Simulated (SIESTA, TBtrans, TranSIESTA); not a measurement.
# 3 layers of CaO(001) between Nb(100) leads (relaxed at zero bias, lead layers held): electron transport, part 2 of 2

Which level of theory is enough for the transmission of 3 layers of CaO(001) between Nb(100) leads (relaxed at zero bias, lead layers held)? The current runs along the third cell vector; the first and last atoms are layers of the leads.

SIESTA 5.4.2, TranSIESTA 5.4.2 and TBtrans 5.4.2; PBE, numerical atomic orbitals (DZP), PseudoDojo norm-conserving files converted to PSML; other levels are named step by step (the session's first sound run).

So far, conductance (G₀): step 5 (T(E) at 0 V) 7.8e-4. Also open channels of the lead: step 5 2.68.

## Step 7: Transmission at zero bias, case periodic cell

This step: PBE, numerical atomic orbitals (DZP), PseudoDojo norm-conserving files converted to PSML; Hamiltonian of the periodic cell between leads' self-energies (TBtrans 5.4.2).

TBT.fdf reads:

```
TS.Voltage 0 eV
TBT.HS DEV.TSHS
%block TBT.k
  16 0 0 0.0
  0 16 0 0.0
  0 0 1 0.0
%endblock TBT.k
%block TBT.Contour.line
  from -0.62 eV to 0.62 eV
  delta 0.04 eV
  method mid-rule
%endblock TBT.Contour.line
TBT.T.Bulk true
TBT.DOS.Gf true
TBT.T.Eig 0
TBT.Elecs.Eta 0.0001 eV
%include DEV.fdf
```

The run is started by

```console
$ OMP_NUM_THREADS=1 mpirun -n 4 tbtrans TBT.fdf > periodic.tbt0.out
```

Run time: 59 s. Hardware: 4 MPI ranks of Arm Neoverse V1, shared host; peak memory 0.2 GiB.

One spin. Transmission against energy, zero at the Fermi level:

energy (eV), transmission and a bar from the least value:
```
   -0.600    0.00070 #####
   -0.560    0.00048 ##
   -0.520    0.00039 #
   -0.480    0.00032 
   -0.440    0.00058 ###
   -0.400    0.00056 ###
   -0.360    0.00062 ####
   -0.320    0.00042 #
   -0.280    0.00055 ###
   -0.240    0.00081 ######
   -0.200    0.00154 ################
   -0.160    0.00159 #################
   -0.120    0.00175 ###################
   -0.080    0.00076 ######
   -0.040    0.00060 ####
    0.000    0.00049 ##
    0.040    0.00048 ##
    0.080    0.00070 #####
    0.120    0.00066 ####
    0.160    0.00138 ##############
    0.200    0.00164 #################
    0.240    0.00096 ########
    0.280    0.00171 ##################
    0.320    0.00149 ###############
    0.360    0.00264 ##############################
    0.400    0.00098 #########
    0.440    0.00071 #####
    0.480    0.00072 #####
    0.520    0.00054 ###
    0.560    0.00063 ####
    0.600    0.00109 ##########
```

The conductance is 5.8e-4 G0, 25 % under that of the case PBE, DZP. That is a thermal mean; T at the Fermi level itself gives 4.9e-4 G0, and T(E) is not smooth near it. Per area that is a resistance of 2.45 Ω µm².

## Step 8: The junction at zero bias, case basis SZP, periodic cell

This step: PBE, numerical atomic orbitals (SZP), PseudoDojo norm-conserving files converted to PSML; periodic run of the junction (SIESTA 5.4.2).

Changed here: basis SZP, periodic cell. A smaller basis is cheaper as a rule and a larger one more complete; the conductance shows what that is worth. The electrode was run again at this level first.

DEV.fdf reads:

```
SystemLabel DEV
NumberOfAtoms 19
NumberOfSpecies 3
%block ChemicalSpeciesLabel
  1 41 Nb
  2 8 O
  3 20 Ca
%endblock ChemicalSpeciesLabel
LatticeConstant 1.0 Ang
%block LatticeVectors
  3.320000 0.000000 0.000000
  0.000000 3.320000 0.000000
  0.000000 0.000000 29.200000
%endblock LatticeVectors
AtomicCoordinatesFormat Ang
%block AtomicCoordinatesAndAtomicSpecies
  0.000000 0.000000 0.830000 1
  1.660000 1.660000 2.490000 1
  0.000000 0.000000 4.150000 1
  1.660000 1.660000 5.810000 1
  0.000000 -0.000000 7.473660 1
  1.660000 1.660000 8.914416 1
  1.660000 1.660000 11.271388 2
  0.000000 -0.000000 11.224557 3
  -0.000000 0.000000 13.771068 2
  1.660000 1.660000 13.768055 3
  1.660000 1.660000 16.263708 2
  0.000000 0.000000 16.309918 3
  1.660000 1.660000 18.629888 1
  0.000000 0.000000 20.073228 1
  1.660000 1.660000 21.749129 1
  0.000000 0.000000 23.390000 1
  1.660000 1.660000 25.050000 1
  0.000000 0.000000 26.710000 1
  1.660000 1.660000 28.370000 1
%endblock AtomicCoordinatesAndAtomicSpecies
XC.Functional GGA
XC.Authors PBE
PAO.BasisSize SZP
PAO.EnergyShift 0.01 Ry
PAO.SplitNorm 0.15
Mesh.Cutoff 300 Ry
ElectronicTemperature 300 K
Spin non-polarized
MaxSCFIterations 200
SCF.MustConverge true
SCF.DM.Tolerance 0.0001
SCF.H.Tolerance 0.001 eV
SCF.Mixer.Method Pulay
SCF.Mixer.Weight 0.05
SCF.Mixer.History 10
WriteMullikenPop 1
%block kgrid.MonkhorstPack
  8 0 0 0.0
  0 8 0 0.0
  0 0 2 0.0
%endblock kgrid.MonkhorstPack
%block TS.Elecs
  Left
  Right
%endblock TS.Elecs
%block TS.Elec.Left
  HS ELEC.TSHS
  DM-init bulk
  chemical-potential Left
  semi-inf-direction -A3
  electrode-position 1
  bulk true
  Eta 0.0001 eV
  Out-of-core true
  tbt.Out-of-core false
%endblock TS.Elec.Left
%block TS.Elec.Right
  HS ELEC.TSHS
  DM-init bulk
  chemical-potential Right
  semi-inf-direction +A3
  electrode-position end -1
  bulk true
  Eta 0.0001 eV
  Out-of-core true
  tbt.Out-of-core false
%endblock TS.Elec.Right
%block TS.ChemPots
  Left
  Right
%endblock TS.ChemPots
%block TS.ChemPot.Left
  mu V/2
  contour.eq
    begin
      C-Left
      T-Left
    end
%endblock TS.ChemPot.Left
%block TS.Contour.C-Left
  part circle
  from -80.0 eV + V/2 to -10 kT + V/2
  points 40
  method g-legendre
%endblock TS.Contour.C-Left
%block TS.Contour.T-Left
  part tail
  from prev to inf
  points 10
  method g-fermi
%endblock TS.Contour.T-Left
%block TS.ChemPot.Right
  mu -V/2
  contour.eq
    begin
      C-Right
      T-Right
    end
%endblock TS.ChemPot.Right
%block TS.Contour.C-Right
  part circle
  from -80.0 eV - V/2 to -10 kT - V/2
  points 40
  method g-legendre
%endblock TS.Contour.C-Right
%block TS.Contour.T-Right
  part tail
  from prev to inf
  points 10
  method g-fermi
%endblock TS.Contour.T-Right
TS.Elecs.Neglect.Principal true
TS.Contours.Eq.Pole 2.5 eV
%block TS.Contours.nEq
  neq
%endblock TS.Contours.nEq
%block TS.Contour.nEq.neq
  part line
  from -|V|/2 - 5 kT to |V|/2 + 5 kT
  delta 0.02 eV
  method mid-rule
%endblock TS.Contour.nEq.neq
Diag.ParallelOverK true
SaveElectrostaticPotential true
DM.UseSaveDM true
SolutionMethod diagon
TS.HS.Save true
```

The run is started by

```console
$ OMP_NUM_THREADS=1 mpirun -n 4 siesta DEV.fdf > szp.scf0.out
```

Elapsed: 67 s, on 4 MPI ranks; peak memory 1 GiB.

Counted from each run's Fermi level, the end layer's on-site energies lie 0.035 eV from those of the bulk electrode, a small step on average. The largest force on an atom between the electrode layers is 0.63 eV/Å.

## Step 9: Transmission at zero bias, case basis SZP, periodic cell

This step: PBE, numerical atomic orbitals (SZP), PseudoDojo norm-conserving files converted to PSML; Hamiltonian of the periodic cell between leads' self-energies (TBtrans 5.4.2).

TBT.fdf is that of step 7.

The run is started by

```console
$ OMP_NUM_THREADS=1 mpirun -n 4 tbtrans TBT.fdf > szp.tbt0.out
```

It took 22 s on 4 MPI ranks; peak memory 0.2 GiB.

One spin. The transmission by energy, zero at the Fermi level:

```
energy (eV)  transmission
     -0.600       0.00121
     -0.560       0.00150
     -0.480       0.00116
     -0.440       0.00126
     -0.360       0.00238
     -0.320       0.00144
     -0.240       0.00148
     -0.200       0.00473
     -0.160       0.00169
     -0.080       0.00183
     -0.040       0.00138
      0.000       0.00117
      0.040       0.00121
      0.080       0.00472
      0.160       0.00326
      0.200       0.00722
      0.240       0.00419
      0.280        0.0333
      0.320       0.00876
      0.360        0.0186
      0.440       0.00285
      0.480       0.00263
      0.560        9.8e-4
      0.600       0.00109
```

The conductance is 0.00154 G0, 2.0 times that of the case PBE, DZP. That is a thermal mean; T at the Fermi level itself gives 0.00117 G0, and T(E) is not smooth near it. Per area that is a resistance of 0.926 Ω µm².

## Step 10: The junction at zero bias, case functional LDA, periodic cell

This step: LDA, numerical atomic orbitals (DZP), PseudoDojo norm-conserving files converted to PSML; periodic run of the junction (SIESTA 5.4.2).

Changed here: functional LDA, periodic cell. The functional moves the levels of the channel against the Fermi level. The electrode was run again at this level first.

Edit DEV.fdf of step 8 so:

```diff
@@ -36,5 +36,5 @@
 %endblock AtomicCoordinatesAndAtomicSpecies
-XC.Functional GGA
-XC.Authors PBE
-PAO.BasisSize SZP
+XC.Functional LDA
+XC.Authors PW92
+PAO.BasisSize DZP
 PAO.EnergyShift 0.01 Ry
```

The run is started by

```console
$ OMP_NUM_THREADS=1 mpirun -n 4 siesta DEV.fdf > lda.scf0.out
```

The job ended after 1.8 min (4 MPI ranks; peak memory 1.1 GiB).

Counted from each run's Fermi level, the end layer's on-site energies lie 0.037 eV from those of the bulk electrode, a small step on average. The largest force on an atom between the electrode layers is 0.36 eV/Å.

## Step 11: Transmission at zero bias, case functional LDA, periodic cell

This step: LDA, numerical atomic orbitals (DZP), PseudoDojo norm-conserving files converted to PSML; Hamiltonian of the periodic cell between leads' self-energies (TBtrans 5.4.2).

TBT.fdf is that of step 9.

The run is started by

```console
$ OMP_NUM_THREADS=1 mpirun -n 4 tbtrans TBT.fdf > lda.tbt0.out
```

Elapsed: 59 s, on 4 MPI ranks; peak memory 0.21 GiB.

One spin. The transmission by energy, zero at the Fermi level:

energy (eV), transmission and a bar:
```
   -0.600    0.00078 ###
   -0.560    0.00067 ##
   -0.520    0.00034 
   -0.480    0.00035 
   -0.440    0.00039 
   -0.400    0.00080 ###
   -0.360    0.00048 #
   -0.320    0.00048 #
   -0.280    0.00064 ##
   -0.240    0.00094 ####
   -0.200    0.00493 ##############################
   -0.160    0.00191 ##########
   -0.120    0.00179 #########
   -0.080    0.00086 ###
   -0.040    0.00071 ##
    0.000    0.00062 ##
    0.040    0.00060 ##
    0.080    0.00182 ##########
    0.120    0.00056 #
    0.160    0.00102 ####
    0.200    0.00122 ######
    0.240    0.00097 ####
    0.280    0.00335 ####################
    0.320    0.00135 #######
    0.360    0.00194 ##########
    0.400    0.00101 ####
    0.440    0.00110 #####
    0.480    0.00069 ##
    0.520    0.00065 ##
    0.560    0.00085 ###
    0.600    0.00166 #########
```

The conductance is 7.5e-4 G0, 3.2 % under that of the case PBE, DZP. That is a thermal mean; T at the Fermi level itself gives 6.2e-4 G0, and T(E) is not smooth near it. Per area that is a resistance of 1.89 Ω µm².

## Step 12: Self-consistent junction, 0 V

This step: PBE, numerical atomic orbitals (DZP), PseudoDojo norm-conserving files converted to PSML; periodic run of the junction (SIESTA 5.4.2).

 The transverse mesh named in this case acts in the transmission step alone.

Edit DEV.fdf of step 10 so:

```diff
@@ -36,4 +36,4 @@
 %endblock AtomicCoordinatesAndAtomicSpecies
-XC.Functional LDA
-XC.Authors PW92
+XC.Functional GGA
+XC.Authors PBE
 PAO.BasisSize DZP
```

The run is started by

```console
$ OMP_NUM_THREADS=1 mpirun -n 4 siesta DEV.fdf > dense.scf0.out
```

It took 2 min on 4 MPI ranks; peak memory 1.2 GiB.

Counted from each run's Fermi level, the end layer's on-site energies lie 0.032 eV from those of the bulk electrode, a small step on average.

## Step 13: Transmission at zero bias

This step: PBE, numerical atomic orbitals (DZP), PseudoDojo norm-conserving files converted to PSML; Hamiltonian of the periodic cell between leads' self-energies (TBtrans 5.4.2).

Edit TBT.fdf of step 11 so:

```diff
@@ -3,4 +3,4 @@
 %block TBT.k
-  16 0 0 0.0
-  0 16 0 0.0
+  32 0 0 0.0
+  0 32 0 0.0
   0 0 1 0.0
```

The run is started by

```console
$ OMP_NUM_THREADS=1 mpirun -n 4 tbtrans TBT.fdf > dense.tbt0.out
```

Run time: 3.8 min. Hardware: 4 MPI ranks; peak memory 0.23 GiB.

One spin. The transmission by energy, zero at the Fermi level:

```
energy (eV)  transmission
     -0.600        5.5e-4
     -0.560        4.6e-4
     -0.520        7.7e-4
     -0.480       0.00159
     -0.440       0.00342
     -0.400        4.8e-4
     -0.360        6.6e-4
     -0.320        5.0e-4
     -0.280        8.1e-4
     -0.240        8.7e-4
     -0.200       0.00132
     -0.160       0.00190
     -0.120       0.00124
     -0.080        8.2e-4
     -0.040        6.0e-4
      0.000        5.4e-4
      0.040        5.0e-4
      0.080        7.1e-4
      0.120        8.5e-4
      0.160       0.00238
      0.200       0.00282
      0.240       0.00116
      0.280       0.00303
      0.320       0.00169
      0.360       0.00207
      0.400       0.00109
      0.440       0.00264
      0.480       0.00164
      0.520        9.8e-4
      0.560       0.00126
      0.600        9.2e-4
```

The conductance is 6.1e-4 G0, 22 % under that of the case PBE, DZP. That is a thermal mean; T at the Fermi level itself gives 5.4e-4 G0, and T(E) is not smooth near it. Per area that is a resistance of 2.33 Ω µm².

## Step 14: Levels compared

This step: transmission of one junction over levels of basis, functional and code, with cost (SIESTA post-processed).

The levels are set side by side. They share one geometry, unless a row names other leads, so they differ by the settings that each row names.

Times from shared hosts. Ladder, by row:

```
                                 level  program  T at E_F, sum over listed spins  conductance (G0)  r.m.s. of T(E) from the first row  core-minutes, all zero-bias steps
                              PBE, DZP  TBtrans                          6.32e-4           7.77e-4                                  0                              36.83
                         periodic cell  TBtrans                          4.92e-4           5.80e-4                            9.21e-4                              12.93
              basis SZP, periodic cell  TBtrans                         0.001168          0.001537                            0.00688                                6.4
         functional LDA, periodic cell  TBtrans                          6.22e-4           7.52e-4                           0.001276                              12.55
periodic cell, transverse k mesh 32×32  TBtrans                          5.44e-4           6.10e-4                           0.001269                               24.1
```

1e-10 stands for smaller values and for energies where a level's lead has no channel. Table of transmission by energy, zero at the Fermi level:

```
energy (eV)  PBE, DZP  periodic cell  basis SZP, periodic cell  functional LDA, periodic cell  periodic cell, transverse k mesh …
     -0.600   0.00102         7.0e-4                   0.00121                         7.8e-4                              5.5e-4
     -0.520    5.9e-4         3.9e-4                    8.7e-4                         3.4e-4                              7.7e-4
     -0.440    3.4e-4         5.8e-4                   0.00126                         3.9e-4                             0.00342
     -0.360   0.00485         6.2e-4                   0.00238                         4.8e-4                              6.6e-4
     -0.240    6.8e-4         8.1e-4                   0.00148                         9.4e-4                              8.7e-4
     -0.160   0.00126        0.00159                   0.00169                        0.00191                             0.00190
     -0.120   0.00161        0.00175                   0.00184                        0.00179                             0.00124
     -0.080   0.00129         7.6e-4                   0.00183                         8.6e-4                              8.2e-4
      0.000    6.3e-4         4.9e-4                   0.00117                         6.2e-4                              5.4e-4
      0.080    5.7e-4         7.0e-4                   0.00472                        0.00182                              7.1e-4
      0.120   0.00220         6.6e-4                   0.00265                         5.6e-4                              8.5e-4
      0.160    7.1e-4        0.00138                   0.00326                        0.00102                             0.00238
      0.240   0.00102         9.6e-4                   0.00419                         9.7e-4                             0.00116
      0.320   0.00314        0.00149                   0.00876                        0.00135                             0.00169
      0.360   0.00196        0.00264                    0.0186                        0.00194                             0.00207
      0.440    5.9e-4         7.1e-4                   0.00285                        0.00110                             0.00264
      0.520    6.1e-4         5.4e-4                   0.00122                         6.5e-4                              9.8e-4
      0.600    9.4e-4        0.00109                   0.00109                        0.00166                              9.2e-4
```

## Step 15: Results

```json
{
  "conductance, PBE, DZP": "7.8e-4 G₀",
  "conductance, periodic cell": "5.8e-4 G₀",
  "conductance, basis SZP, periodic cell": "0.00154 G₀",
  "conductance, functional LDA, periodic cell": "7.5e-4 G₀",
  "conductance, periodic cell, transverse k mesh 32×32": "6.1e-4 G₀",
  "largest force component left on a free atom in the relaxation shown, at its settings": "0.0490 eV/Å"
}
```

In words: The conductance is 7.8e-4 G0 by PBE, DZP and spans 5.8e-4 (periodic cell) to 0.00154 G0 (basis SZP, periodic cell) over the 5 levels of the ladder counted here; side tests aren't counted. So the choice decides the result. In the case PBE, DZP the junction passes 0.028 % of what the lead's channels allow, which is tunnelling. Among rungs that give a conductance the cost spans 6.4 to 37 core-minutes on shared hosts, where costs within about 30 % count as alike and the number of cycles enters too; among the ladder's rungs the cheapest within 10 % of the conductance by PBE, DZP is functional LDA, periodic cell, a match at the Fermi level that need not hold over the whole curve. In the case basis SZP, periodic cell T(E) doesn't run one way near the Fermi level; it lies from 0.0012 to 0.0047 within 0.08 eV. T(E) is not on one transverse mesh throughout (16×16 and 32×32), so differences between cases hold the meshes' errors too. TranSIESTA warns that the electrodes have fewer than the 20 k-points along the current that it recommends. The first level has open boundaries; rungs on a periodic cell are best compared with each other, since against an open run the change of boundary enters too. The barrier is strained to the lead's lattice, with one termination and registry; semilocal functionals give it too small a gap. Of the session's 17 records, 4 are not shown: repeated electrode runs and relaxations, cycles of the same form as earlier ones, some side tests of settings, or summaries that rest on unsound runs.

[Logs are printed without paths, hosts, clocks, repeated set-up lines and the standing remarks that a program may print on its own settings, such as how far it seeks lower states.]

[Hosts, paths, dates, database ids (printed as entryN), source tags and the programs' standing remarks are cut or masked in the printed files.]
